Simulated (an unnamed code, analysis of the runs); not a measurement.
## Scatterers in a linear Ag chain

Wanted: T(E), conductance and thermopower of the chain with each of a few defects.

Calculated with the unnamed code; DFT PBE, plane waves, PAW; relaxation of a chain's period, in the first sound run; inputs show where later runs differ.

Most raw output is cut from this account.

### Step 1. Set-up

The cell holds 1 atom: 1 Ag. Cell: a = 7.500 Å, b = 7.500 Å, c = 2.697 Å, α = 90.0°, β = 90.0°, γ = 90.0°. Vacuum lies along a and b. The structure's axis is c.

### Step 2. Relaxing the period

Band widths follow the bond lengths, so the chain is relaxed first. The atoms and the third cell vector are free; the box across stays fixed as vacuum. Moments are seeded so that a magnetic state can form if it lies lower. A Fermi-Dirac smearing is set since the result may be a metal. The pressure printed is a third of the stress's trace over the whole box, vacuum included; only the stress along the axis is relaxed.

input.yaml

```yaml
crystal:
  lattice:
    - [7.5, 0.0, 0.0]
    - [0.0, 7.5, 0.0]
    - [0.0, 0.0, 2.697]
  atoms:
    - { symbol: Ag, position: [0.5, 0.5, 0.0], spin: 0.5 }
magnetization:
  spin_polarized: true
kpoints:
  mp_grid: { grid: [1, 1, 30] }
scf:
  occupations: { method: fermi_dirac, width: 0.05 }
hamiltonian:
  xc: pbe
relax:
  cell: { fix: [a, b, alpha, beta, gamma] }
  max_steps: 60
```

Launch:

```console
> dft run input.yaml --threads 4 --pin off --max-ram 8192MiB --backend cpu --events-out ev --progress --plain --runs-dir out
```

Wall time 3.8 s (4 threads of Arm Neoverse V2, shared host); peak memory 0.4 GiB; 14 s of CPU time.

Step by step:

| step | energy less that of the first step (eV) | largest force component (eV/Å) | pressure (GPa) | volume (Å³) |
| --- | --- | --- | --- | --- |
| 1 | 0.0000 | 0.0000 | -0.24 | 151.71 |
| 2 | -0.0027 | 0.0000 | -0.17 | 150.51 |
| 3 | -0.0036 | 0.0000 | -0.09 | 149.24 |
| 4* | -0.0034 | 0.0000 | -0.08 | 149.24 |

Relaxation steps marked * repeat the geometry before them on a plane-wave basis chosen anew for their cell, so energy and pressure can jump there.

| cell as run | before | after | change |
| --- | --- | --- | --- |
| c (Å) | 2.697 | 2.653 | -1.6 % |

Final coordinates:

```
Ag
1.0
     7.50000    0.00000    0.00000
     0.00000    7.50000    0.00000
     0.00000    0.00000    2.65310
Ag
1
Direct
  0.50000 0.50000 0.00000
```

Numbers from this step:

- energy at zero smearing: -7589.2177 eV
- cell length along the wire: 2.653 Å

The cell's length comes to 2.653 Å with no moment.

### Step 3. Bands of the perfect wire

This step: DFT PBE, plane waves, PAW; channels and complex bands of a perfect chain (unnamed code).

At the relaxed period the Bloch states of the perfect chain are found at each energy: those that move forward count the open channels, and those that decay describe how a disturbance dies away inside the wire itself. An energy step of 0.035 eV is under the 0.039 eV that the program asks for its thermal average at 300 K.

input.yaml

```yaml
crystal:
  lattice:
    - [7.5, 0.0, 0.0]
    - [0.0, 7.5, 0.0]
    - [0.0, 0.0, 2.6531019302]
  atoms:
    - { symbol: Ag, position: [0.5, 0.5, 0.0] }
kpoints:
  mp_grid: { grid: [1, 1, 31] }
scf:
  occupations: { method: fermi_dirac, width: 0.05 }
hamiltonian:
  xc: pbe
output:
  transmission:
    e_range: [-2, 2]
    de: 0.035
    kmesh: [1, 1]
    reduced_basis: true
    leads: [[0, 0]]
```

Run time: 6.3 s. Hardware: 4 threads; peak memory 0.45 GiB.

Numbers from this step:

- energy at zero smearing: -7589.2159 eV
- channels at the energy nearest the Fermi level, one spin: 1
- conductance of the lead as this run defines it: 1.0000 G₀
- band gap: 0 eV

Table of open channels of the lead, one spin by energy, zero at the Fermi level:

| energy (eV) | open channels of the lead, one spin |
| --- | --- |
| -2.000 | 3 |
| -1.895 | 1 |
| -1.790 | 1 |
| -1.685 | 0 |
| -1.615 | 0 |
| -1.510 | 0 |
| -1.405 | 0 |
| -1.300 | 0 |
| -1.195 | 0 |
| -1.090 | 1 |
| -0.985 | 1 |
| -0.915 | 1 |
| -0.810 | 1 |
| -0.705 | 1 |
| -0.600 | 1 |
| -0.495 | 1 |
| -0.390 | 1 |
| -0.285 | 1 |
| -0.215 | 1 |
| -0.110 | 1 |
| -0.005 | 1 |
| 0.100 | 1 |
| 0.205 | 1 |
| 0.310 | 1 |
| 0.415 | 1 |
| 0.485 | 1 |
| 0.590 | 1 |
| 0.695 | 1 |
| 0.800 | 1 |
| 0.905 | 1 |
| 1.010 | 1 |
| 1.115 | 1 |
| 1.185 | 1 |
| 1.290 | 1 |
| 1.395 | 1 |
| 1.500 | 1 |
| 1.605 | 1 |
| 1.710 | 1 |
| 1.815 | 1 |
| 1.885 | 1 |

The slowest values at each energy, most degenerate partners merged, listed up to 1.5 1/Å. Table of Im kz of the slowest decaying states by energy, zero at the Fermi level:

| energy (eV) | decay 1 (Å⁻¹) | decay 2 (Å⁻¹) | decay 3 (Å⁻¹) | decay 4 (Å⁻¹) |
| --- | --- | --- | --- | --- |
| -2.000 | 0.574 | 0.777 | 0.777 | 1.36 |
| -1.790 | 0.200 | 0.498 | 0.875 | 0.875 |
| -1.615 | 0.187 | 0.276 | 0.425 | 0.939 |
| -1.405 | 0.293 | 0.317 | 0.338 | 1.00 |
| -1.195 | 0.152 | 0.370 | 0.383 | 1.05 |
| -0.985 | 0.418 | 0.433 | 1.10 | 1.10 |
| -0.810 | 0.441 | 0.479 | 1.13 | 1.13 |
| -0.600 | 0.463 | 0.529 | 1.16 | 1.16 |
| -0.390 | 0.480 | 0.573 | 1.19 | 1.19 |
| -0.215 | 0.491 | 0.606 | 1.17 | 1.22 |
| -0.005 | 0.501 | 0.642 | 1.14 | 1.23 |
| 0.205 | 0.507 | 0.675 | 1.12 | 1.21 |
| 0.415 | 0.509 | 0.705 | 1.09 | 1.19 |
| 0.590 | 0.509 | 0.727 | 1.07 | 1.18 |
| 0.800 | 0.506 | 0.752 | 1.04 | 1.16 |
| 1.010 | 0.5 | 0.774 | 1.01 | 1.14 |
| 1.185 | 0.492 | 0.791 | 0.987 | 1.13 |
| 1.395 | 0.480 | 0.810 | 0.957 | 1.11 |
| 1.605 | 0.465 | 0.827 | 0.926 | 1.09 |
| 1.815 | 0.446 | 0.843 | 0.893 | 1.06 |

By hand: the program gives 1.3774 × 10^14 S/m² over the cell's cross-section of 56.25 Å² = 5.625 × 10^-19 m², so one cell conducts 7.748 × 10^-5 S. Divided by G0 = 2e²/h = 7.748 × 10^-5 S this is 1.000 G0, a resistance of 12.9 kΩ.

At the computed energy nearest the Fermi level there are 1 channel a spin, and the thermal average gives 1.000 G₀.

### Step 4. Relaxation of the scattering region

This step: DFT PBE, plane waves, PAW; relaxation of a junction in a chain, ends held (unnamed code).

System of this step: linear Ag chain, S placed at the side, top site. The cell holds 13 atoms: 12 Ag and 1 S. Its edges and angles: a = 7.500 Å, b = 7.500 Å, c = 31.837 Å, α = 90.0°, β = 90.0°, γ = 90.0°. Regions: held atoms, 7 atoms (7 Ag); free atoms, 6 atoms (5 Ag and 1 S). Vacuum lies along a and b. The structure's axis is c.

6 atoms at the defect are free to relax, while 7 stay where the perfect chain has them, so that the ends still repeat as a lead.

input.yaml

```yaml
crystal:
  lattice:
    - [7.5, 0.0, 0.0]
    - [0.0, 7.5, 0.0]
    - [0.0, 0.0, 31.8372231622]
  atoms:
    - { symbol: Ag, position: [0.5, 0.5, 0.0] }
    - { symbol: Ag, position: [0.5, 0.5, 0.083333333] }
    - { symbol: Ag, position: [0.5, 0.5, 0.166666667] }
    - { symbol: Ag, position: [0.5, 0.5, 0.25] }
    - { symbol: Ag, position: [0.5, 0.5, 0.333333333] }
    - { symbol: Ag, position: [0.5, 0.5, 0.416666667] }
    - { symbol: Ag, position: [0.5, 0.5, 0.5] }
    - { symbol: Ag, position: [0.5, 0.5, 0.583333333] }
    - { symbol: Ag, position: [0.5, 0.5, 0.666666667] }
    - { symbol: Ag, position: [0.5, 0.5, 0.75] }
    - { symbol: Ag, position: [0.5, 0.5, 0.833333333] }
    - { symbol: Ag, position: [0.5, 0.5, 0.916666667] }
    - { symbol: S, position: [0.5, 0.823333333, 0.5] }
kpoints:
  mp_grid: { grid: [1, 1, 2] }
scf:
  occupations: { method: fermi_dirac, width: 0.05 }
hamiltonian:
  xc: pbe
relax:
  constraints: [{ sites: [0, 1, 2, 3, 9, 10, 11] }]
  f_tol: 0.03
  max_steps: 40
```

Elapsed: 71 s, on 4 threads; peak memory 2.4 GiB.

The steps of the relaxation:

| step | energy less that of the first step (eV) | largest force component (eV/Å) |
| --- | --- | --- |
| 1 | 0.0000 | 1.9249 |
| 2 | -0.3659 | 0.8277 |
| 3 | -0.7024 | 1.0381 |
| 4 | -1.1232 | 0.8401 |
| 5 | -1.4864 | 0.5876 |
| 6 | -1.6801 | 0.2910 |
| 7 | -1.7242 | 0.1454 |
| 8 | -1.7451 | 0.0406 |
| 9 | -1.7561 | 0.0272 |
| 10 | -1.7600 | 0.0813 |
| 11 | -1.7609 | 0.0353 |
| 12 | -1.7611 | 0.0061 |
| 13 | -1.7613 | 0.0133 |
| 14 | -1.7614 | 0.0133 |

The run keeps the 4 symmetry operations that it works with, so distortions that break them were not tested.

The atoms that moved most (Å):

| atom | dx | dy | dz | length |
| --- | --- | --- | --- | --- |
| S13 | 0.000 | -1.682 | 0.000 | 1.682 |
| Ag7 | 0.000 | -1.585 | 0.000 | 1.585 |
| Ag8 | 0.000 | 0.092 | -0.286 | 0.300 |
| Ag6 | 0.000 | 0.092 | 0.286 | 0.300 |
| Ag9 | 0.000 | -0.028 | -0.149 | 0.152 |
| Ag5 | 0.000 | -0.028 | 0.149 | 0.152 |

Numbers from this step:

```
energy at zero smearing : -91973.2321 eV
```

The largest force component on a free atom ends at 0.013 eV/Å, under the limit of 0.03. S ends nearest to Ag at 2.33 Å, Ag at 2.46 Å and Ag at 2.46 Å. 1 atom of the wire itself, hydrogen apart, moved by over 0.45 Å, up to 1.58 Å.

### Step 5. Transmission between the leads, 13 atoms, defect S placed at the side, top site

This step: DFT PBE, plane waves, PAW; transmission of a junction in a chain (unnamed code).

The cell is now read as a scatterer between two semi-infinite leads, named by two sites one period apart. The scattering states in its self-consistent potential are matched to the leads' states at each energy. One point across is taken, as for a wire in vacuum.

input.yaml

```yaml
crystal:
  lattice:
    - [7.5, 0.0, 0.0]
    - [0.0, 7.5, 0.0]
    - [0.0, 0.0, 31.8372231622]
  atoms:
    - { symbol: Ag, position: [0.5, 0.5, 0.0] }
    - { symbol: Ag, position: [0.5, 0.5, 0.083333333] }
    - { symbol: Ag, position: [0.5, 0.5, 0.166666667] }
    - { symbol: Ag, position: [0.5, 0.5, 0.25] }
    - { symbol: Ag, position: [0.5, 0.4962466209, 0.3380280666] }
    - { symbol: Ag, position: [0.5, 0.5122808446, 0.4256416583] }
    - { symbol: Ag, position: [0.5, 0.2886868398, 0.5] }
    - { symbol: Ag, position: [0.5, 0.5122808446, 0.5743583417] }
    - { symbol: Ag, position: [0.5, 0.4962466209, 0.6619719334] }
    - { symbol: Ag, position: [0.5, 0.5, 0.75] }
    - { symbol: Ag, position: [0.5, 0.5, 0.833333333] }
    - { symbol: Ag, position: [0.5, 0.5, 0.916666667] }
    - { symbol: S, position: [0.5, 0.5991282993, 0.5] }
kpoints:
  mp_grid: { grid: [1, 1, 4] }
scf:
  occupations: { method: fermi_dirac, width: 0.05 }
hamiltonian:
  xc: pbe
output:
  transmission:
    e_range: [-2, 2]
    de: 0.035
    kmesh: [1, 1]
    reduced_basis: true
    leads: [[11, 0]]
  dos: { projected: true, e_range: [-4, 3] }
  write_potential: true
  write_density: true
  volumetric_format: npy
  elf: true
```

Run time: 47 s. Hardware: 4 threads; peak memory 2.9 GiB; 2.9 min of CPU time.

Numbers from this step:

- energy at zero smearing: -91973.2428 eV
- transmission at the energy nearest the Fermi level, one spin: 0.4009
- step of the lead's Hamiltonian: 86.2 meV
- conductance of the junction: 0.3974 G₀

The transmission, one spin by energy, zero at the Fermi level:

energy (eV), transmission, one spin and a bar:
```
   -2.000      0.023 #
   -1.895      0.004 
   -1.790      0.000 
   -1.685      0.000 
   -1.615      0.000 
   -1.510      0.000 
   -1.405      0.000 
   -1.300      0.000 
   -1.195      0.000 
   -1.090      0.000 
   -0.985      0.007 
   -0.915      0.015 
   -0.810      0.049 #
   -0.705      0.100 ###
   -0.600      0.140 ####
   -0.495      0.183 #####
   -0.390      0.245 #######
   -0.285      0.322 ##########
   -0.215      0.368 ###########
   -0.110      0.406 ############
   -0.075      0.409 ############
   -0.005      0.401 ############
    0.100      0.370 ###########
    0.205      0.335 ##########
    0.310      0.309 #########
    0.415      0.298 #########
    0.485      0.299 #########
    0.590      0.315 #########
    0.695      0.352 ###########
    0.800      0.418 #############
    0.905      0.533 ################
    1.010      0.730 ######################
    1.115      0.977 #############################
    1.150      0.998 ##############################
    1.185      0.935 ############################
    1.290      0.400 ############
    1.395      0.093 ###
    1.500      0.013 
    1.605      0.000 
    1.710      0.004 
    1.815      0.011 
    1.885      0.015
```

The open channels of the lead, one spin by energy, zero at the Fermi level:

energy (eV), open channels of the lead, one spin and a bar:
```
   -2.000       3.00 ##############################
   -1.790       1.00 ##########
   -1.615       0.00 
   -1.405       0.00 
   -1.195       0.00 
   -0.985       1.00 ##########
   -0.810       1.00 ##########
   -0.600       1.00 ##########
   -0.390       1.00 ##########
   -0.215       1.00 ##########
   -0.005       1.00 ##########
    0.205       1.00 ##########
    0.415       1.00 ##########
    0.590       1.00 ##########
    0.800       1.00 ##########
    1.010       1.00 ##########
    1.185       1.00 ##########
    1.395       1.00 ##########
    1.605       1.00 ##########
    1.815       1.00 ##########
```

Projected DOS an atom over height of the atomic layer and energy from the Fermi level. Layers: Ag Ag Ag Ag Ag Ag AgS Ag Ag Ag Ag Ag (hydrogen named only where alone); broadened by a Gaussian of 0.15 eV, since few k-points sample the long cell.

Ten even steps from '0' (0.1 states/eV) to '9' (14.4 states/eV), each cell a mean:
```
000000000000
000000000000
000000000000
000000000000
000000000000
000000000000
000000000000
000000000000
000000100000
000000000000
000000000000
000000000000
000001110000
111100000111
212230003221
525290009252
756561016565
352615051625
121317171312
122213131222
121101110112
000001210000
```
Columns: height of the atomic layer (Å) from 0 to 29.2 (not evenly spaced); rows upwards: energy from the Fermi level (eV) from -3.98 to 1.47.

Valence density in the cb plane at fractional x = 0.500, with atoms of Ag and S within 0.2 Å of it. It is the smooth field of the valence electrons, not physical close to the nuclei.

Ten steps, logarithmic in the rise over the least value, from '0' (0 e/Å³) to '9' (18 e/Å³), each cell a mean:
```
00000000000000000000000000000000000000000000
00000000000000000000000000000000000000000000
00000000000000000000000000000000000000000000
00000000000000000000000000000000000000000000
00000000000000000000011110000000000000000000
00000000000000000001233321000000000000000000
11100011111000122112333332112210000111100011
54310124442111456422332332245542112344210124
88521247874213688732333332378873124787521257
99731269996214799842333332489984225899631379
99631258985213688732223222368863125898621368
66421136763111455421234321245542113676411246
32110012321000122112477742112210001233110112
10000001100000000012689962100000000011000000
00000000000000000002589862000000000000000000
00000000000000000001467641000000000000000000
00000000000000000000133310000000000000000000
00000000000000000000001000000000000000000000
00000000000000000000000000000000000000000000
00000000000000000000000000000000000000000000
```
Columns run along c (16.0 Å, from fractional 0.25 to 0.75 of the cell), rows up along b (7.5 Å). Atoms in or near the plane, at fractional coordinates: Ag at (0.25, 0.50), Ag at (0.34, 0.50), Ag at (0.43, 0.51), Ag at (0.50, 0.29), Ag at (0.57, 0.51), Ag at (0.66, 0.50), Ag at (0.75, 0.50), S at (0.50, 0.60).

Electrostatic potential energy in the cb plane at fractional x = 0.500, with atoms of Ag and S within 0.2 Å of it. With pseudopotentials it is smooth inside the atoms' cores, unlike the true potential.

Ten even steps from '0' (-41 eV) to '9' (3 eV), each cell a mean:
```
99999999999999999999999999999999999999999999
99999999999999999999999999999999999999999999
99999999999999999999999999999999999999999999
99999999999999999999999999999999999999999999
99999999999999999999999999999999999999999999
99999999999999999999865689999999999999999999
88999999899999888898610158988889999988999998
45789986568998633588302038853358998655799875
01378852125886200268401038620026885211488741
00268730003785100158731368510015874000278620
00268730004886200268877788620026884100378730
23589863236898643588865688853358986323689853
77899987778999888898521258988889998777899987
99999999999999999997300037999999999999999999
99999999999999999997300037999999999999999999
99999999999999999998521258999999999999999999
99999999999999999999865689999999999999999999
99999999999999999999988899999999999999999999
99999999999999999999999999999999999999999999
99999999999999999999999999999999999999999999
```
Columns run along c (16.0 Å, from fractional 0.25 to 0.75 of the cell; values clipped at the 3rd and 97th percentile), rows up along b (7.5 Å). Atoms in or near the plane, at fractional coordinates: Ag at (0.25, 0.50), Ag at (0.34, 0.50), Ag at (0.43, 0.51), Ag at (0.50, 0.29), Ag at (0.57, 0.51), Ag at (0.66, 0.50), Ag at (0.75, 0.50), S at (0.50, 0.60).

ELF in the cb plane at fractional x = 0.500, with atoms of Ag and S within 0.2 Å of it. It is the smooth field of the valence electrons, not physical close to the nuclei.

Ten even steps from '0' (0.00) to '9' (0.85), each cell a mean:
```
00000001110000000000000000000000000111000000
00000001110000000000000000000000000111000000
00000001110000000000011100000000000111000000
11000011111000000001345431000000001111110001
11111112221110111013688863101110011222111111
11111122222111111115899985211111112222211111
22211122222211222226986896222221122222211122
44321224432212355326940396235532122344221234
76521246764213577625851485257763123676421246
98631258975213699733787883369963124798521258
88521257874212577632456542257752124787521257
65421235653211355421223321235532123565321235
33211123332211222212356532122221122333221123
22111122222111112112579852112111112222211112
11111112222111111112579752111111112222111111
11100111111100001112356542111000011111110011
00000011111000000011223221100000001111100000
00000001110000000000000000000000000111000000
00000001110000000000000000000000000111000000
00000001110000000000000000000000000111000000
```
Columns run along c (16.0 Å, from fractional 0.25 to 0.75 of the cell), rows up along b (7.5 Å). Atoms in or near the plane, at fractional coordinates: Ag at (0.25, 0.50), Ag at (0.34, 0.50), Ag at (0.43, 0.51), Ag at (0.50, 0.29), Ag at (0.57, 0.51), Ag at (0.66, 0.50), Ag at (0.75, 0.50), S at (0.50, 0.60).

By hand: the program gives 5.4734 × 10^13 S/m² over the cell's cross-section of 56.25 Å² = 5.625 × 10^-19 m², so one cell conducts 3.079 × 10^-5 S. Divided by G0 = 2e²/h = 7.748 × 10^-5 S this is 0.397 G0, a resistance of 32.5 kΩ.

The conductance is 0.397 G₀, with 1 channel a spin open in the lead. The lead's Hamiltonian steps by 86.2 meV, which the program calls too much for a lead. The largest term of the program's error estimate is 9 %.

### Step 6. Landauer integrals, 13 atoms

This step: Landauer integrals over the computed T(E), interpolated linearly between its energies (analysis of the runs above).

Conductance and thermopower are moments of T(E) over the thermal window; sliding the window along E stands for a gate that leaves T(E) rigid.

This step gave:

```yaml
conductance_at_300_k_interpolated_from_t_e: 0.3971 G₀
thermopower_at_300_k: 3.513 μV/K
lorenz_number_over_l0: 0.9796
```

T(E) held rigid; rough near sharp steps of T(E). Conductance at 300 K against shift of the leads' level:

| shift of the leads' level (eV) | conductance at 300 K (G₀) |
| --- | --- |
| -1.05 | 0.00400 |
| -1.00 | 0.00704 |
| -0.90 | 0.0207 |
| -0.85 | 0.0351 |
| -0.75 | 0.0780 |
| -0.70 | 0.101 |
| -0.65 | 0.121 |
| -0.55 | 0.160 |
| -0.50 | 0.182 |
| -0.40 | 0.240 |
| -0.35 | 0.274 |
| -0.30 | 0.310 |
| -0.20 | 0.372 |
| -0.15 | 0.392 |
| -0.05 | 0.404 |
| 0.00 | 0.397 |
| 0.05 | 0.385 |
| 0.15 | 0.353 |
| 0.20 | 0.337 |
| 0.30 | 0.313 |
| 0.35 | 0.305 |
| 0.45 | 0.299 |
| 0.50 | 0.302 |
| 0.55 | 0.309 |
| 0.65 | 0.336 |
| 0.70 | 0.357 |
| 0.80 | 0.424 |
| 0.85 | 0.472 |
| 0.90 | 0.535 |
| 1.00 | 0.715 |
| 1.05 | 0.824 |
| 1.15 | 0.929 |
| 1.20 | 0.820 |
| 1.25 | 0.611 |
| 1.35 | 0.216 |
| 1.40 | 0.109 |
| 1.50 | 0.0200 |
| 1.55 | 0.00667 |

T(E) held rigid; rough near sharp steps of T(E). The thermopower at 300 K by shift of the leads' level:

| shift of the leads' level (eV) | thermopower at 300 K (μV/K) |
| --- | --- |
| -1.05 | -106 |
| -0.95 | -84.3 |
| -0.80 | -57.3 |
| -0.70 | -31.5 |
| -0.55 | -19.1 |
| -0.45 | -20.2 |
| -0.30 | -16.5 |
| -0.20 | -9.52 |
| -0.05 | 1.03 |
| 0.05 | 5.27 |
| 0.20 | 6.36 |
| 0.30 | 4.42 |
| 0.45 | -0.430 |
| 0.55 | -4.21 |
| 0.70 | -10.3 |
| 0.80 | -14.9 |
| 0.95 | -21.3 |
| 1.05 | -17.7 |
| 1.20 | 28.6 |
| 1.30 | 74.6 |
| 1.45 | 131 |
| 1.55 | 200 |

The two levels move by half the bias each and T(E) is held rigid. Table of current from the zero-bias T(E) by bias:

| bias (V) | current from the zero-bias T(E) (μA) |
| --- | --- |
| 0.000 | 0 |
| 0.100 | 3.07 |
| 0.200 | 6.10 |
| 0.300 | 9.04 |
| 0.400 | 11.9 |
| 0.500 | 14.5 |
| 0.600 | 17.0 |
| 0.700 | 19.4 |
| 0.800 | 21.5 |
| 0.900 | 23.6 |
| 1.000 | 25.5 |
| 1.100 | 27.3 |
| 1.200 | 29.1 |
| 1.300 | 30.9 |
| 1.400 | 32.7 |
| 1.500 | 34.4 |
| 1.600 | 36.3 |
| 1.700 | 38.2 |
| 1.800 | 40.2 |
| 1.900 | 42.5 |
| 2.000 | 45.1 |

By hand, Mott's formula: S = −(π²k²T/3e) d ln T/dE, and π²k²T/3e = 7.33 μV/K × eV at 300 K. The computed T is 0.409 at -0.075 eV and 0.382 at +0.065 eV, so d ln T/dE ≈ -0.492 per eV and S ≈ 3.61 μV/K, against 3.51 from the integrals.

The thermopower is 3.51 μV/K. The Lorenz ratio is 0.98, where the Wiedemann-Franz law gives 1. Moving the level by up to 0.1 eV either way gives -2.1 to 6.3 μV/K.

(Continued in part 2 of 2.)

[Logs are printed without paths, hosts, clocks, repeated set-up lines and the standing remarks that a program may print on its own settings, such as how far it seeks lower states.]

[Hosts, paths, dates, database ids (printed as entryN), source tags and the programs' standing remarks are cut or masked in the printed files.]
